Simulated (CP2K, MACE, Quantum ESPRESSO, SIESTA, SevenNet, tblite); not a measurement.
# Counterpoise by hand: graphene/h-BP/graphene sandwich (62 atoms), CP2K double zeta, PBE+D3(BJ)

The cell holds 62 atoms (48 C, 7 B and 7 P). Recipe: 12 cells of graphene (a = 2.46 Å, strained -0.17 %) and 7 cells of h-BP (a = 3.21 Å, +0.17 %) on one hexagonal cell, twist 10.89 deg; facing planes 3.49, 3.42 Å apart; 14 Å of vacuum; displaced by a Gaussian of 0.01 Å.

Calculated with CP2K 2026.2: PBE+D3(BJ); DZVP-MOLOPT-SR, GTH-PBE potentials, 450 Ry; k-points Γ. All runs use one cell and frozen positions; the face is 62.68 Å².

| run | free energy (eV) |
| --- | --- |
| whole cell | -9234.533 |
| lower part alone | -5516.807 |
| upper part alone | -3716.475 |
| lower part, with the upper part's basis functions | -5516.863 |
| upper part, with the lower part's basis functions | -3716.549 |

Task: Find the interaction energy per area with and without counterpoise, and the basis set superposition error of each part.

Worked:

Uncorrected: -9234.533 − (-5516.807) − (-3716.475) = -1.251 eV, or -20.0 meV/Å².

The added functions change the lower part by -5516.863 − (-5516.807) = -0.056 eV and the upper part by -3716.549 − (-3716.475) = -0.074 eV, both downwards, as a larger basis should.

Counterpoise: -9234.533 − (-5516.863) − (-3716.549) = -1.121 eV, or -17.9 meV/Å².

A plane-wave run of the same three cells (Quantum ESPRESSO, PBE+D3(BJ); plane waves, SSSP efficiency, 45/360 Ry; k-points Γ), whose basis doesn't follow the atoms, gives -1.073 eV, or -17.1 meV/Å². The uncorrected value lies 2.8 meV/Å² from it and the corrected one 0.8, on the same side.

Limits: the two programs also differ in potentials, and the geometry isn't a DFT minimum.

Measured cost of this study's runs, whether or not they are used above (PBE+D3(BJ), k-mesh 1×1×1), on shared hosts:

| program | run | formula | atoms | hardware | runs | wall time |
| --- | --- | --- | --- | --- | --- | --- |
| Quantum ESPRESSO's pw.x | SCF | B7P7C48 | 62 | 2 MPI ranks of Arm Neoverse V1 | 1 | 4.3 min |
| Quantum ESPRESSO's pw.x | SCF | B7P7C24 | 38 | 2 MPI ranks of Arm Neoverse V1 | 1 | 3.4 min |
| Quantum ESPRESSO's pw.x | SCF | C | 24 | 2 MPI ranks of Arm Neoverse V1 | 1 | 85 s |

[Hosts, paths, dates, database ids (printed as entryN), source tags and the programs' standing remarks are cut or masked in the printed files.]

[This study's Quantum ESPRESSO runs used version 7.5.]
